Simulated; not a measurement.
## arsenene 3 layers, AA': dipole of the cell against applied field, fitted and tested on a withheld row

System: arsenene 3 layers, AA', 6 As in the cell. Cell as run: a = 3.569, b = 3.569, c = 29.854 Å, angles 90.0, 90.0, 120.0°, 6 atoms. From the study “3-layer arsenene (AA') in a perpendicular field”.

Method: plane-wave DFT, PBE-D3(BJ), built-in PAW; response to a field along the normal, atoms held. The program's warnings: xc potential rough in thin density. Semilocal functionals give gaps that are too small, and excitons are not included. Spin-orbit coupling is left out.

The table, with one value held back:

```
applied field (V/Å)  dipole of the cell (e·Å)
               -0.4                   -0.3027
               -0.3                   -0.2267
               -0.2                   -0.1509
               -0.1                   -0.0754
              -0.05                   -0.0377
                  0                    0.0000
               0.05                    0.0377
                0.1                    0.0754
                0.2                         ?
                0.3                    0.2267
                0.4                    0.3027
```

Q: Fit the rows given and predict the dipole of the cell at applied field = 0.2 V/Å.

**Law.** In a weak field the induced dipole is proportional to the field, so the points should lie on a straight line whose intercept is the permanent dipole. In symbols, p = c0 + c1 F, with dipole of the cell in e·Å.

**Fit.** Least squares on 10 rows: the means are -0.02 for F and -0.01509 for the value; the sums about the means are Sxx = 0.561 and Sxy = 0.424192. So c1 = Sxy/Sxx = 0.756135 and c0 = -0.01509 − c1 × (-0.02) = 3.2709e-5.

```
applied field (V/Å)  computed       fit  computed − fit
               -0.4   -0.3027  -0.30242        -0.00028
               -0.3   -0.2267  -0.22681         0.00011
               -0.2   -0.1509  -0.15119         0.00029
               -0.1   -0.0754  -0.07558         0.00018
              -0.05   -0.0377  -0.03777         0.00007
                  0    0.0000   0.00003        -0.00003
               0.05    0.0377   0.03784        -0.00014
                0.1    0.0754   0.07565        -0.00025
                0.3    0.2267   0.22687        -0.00017
                0.4    0.3027   0.30249         0.00021
```

The slope, 0.756 e Å²/V, is the response of the cell; times 14.40 eV Å it is a polarisability volume α of 10.9 Å³. Over the cell's area of 11.03 Å², 4πα/A = 12.4 Å, which in a slab model is d (1 − 1/ε).

**Prediction.** At applied field = 0.2 V/Å the law predicts 0.15126 e·Å. The computed value is 0.1509 e·Å, 0.00036 below the prediction (0.2 % of it). The row lies between fitted rows, so this is an interpolation. The miss is 1.9 times the rms residual of the fit, 0.00019.

Wall times in the study that this comes from, which may hold more runs than are used here (PBE-D3(BJ), As, 6 atoms, k-mesh 18×18×1, cutoff 420 eV), all on 4 threads of Intel Xeon Platinum 8488C (Sapphire Rapids), shared host:

| run | runs | wall time |
| --- | --- | --- |
| SCF, bands and DOS | 1 | 24 s |
| SCF and bands | 10 | 24 to 32 s each |

[Logs are printed without paths, hosts, clocks, repeated set-up lines and the standing remarks that a program may print on its own settings, such as how far it seeks lower states.]

[Hosts, paths, dates, database ids (printed as entryN), source tags and the programs' standing remarks are cut or masked in the printed files.]

[Maps of the electrostatic potential energy from the program leave out the sawtooth potential of an applied field or a dipole correction, so their vacuum need not be flat; planar profiles and work functions include it.]
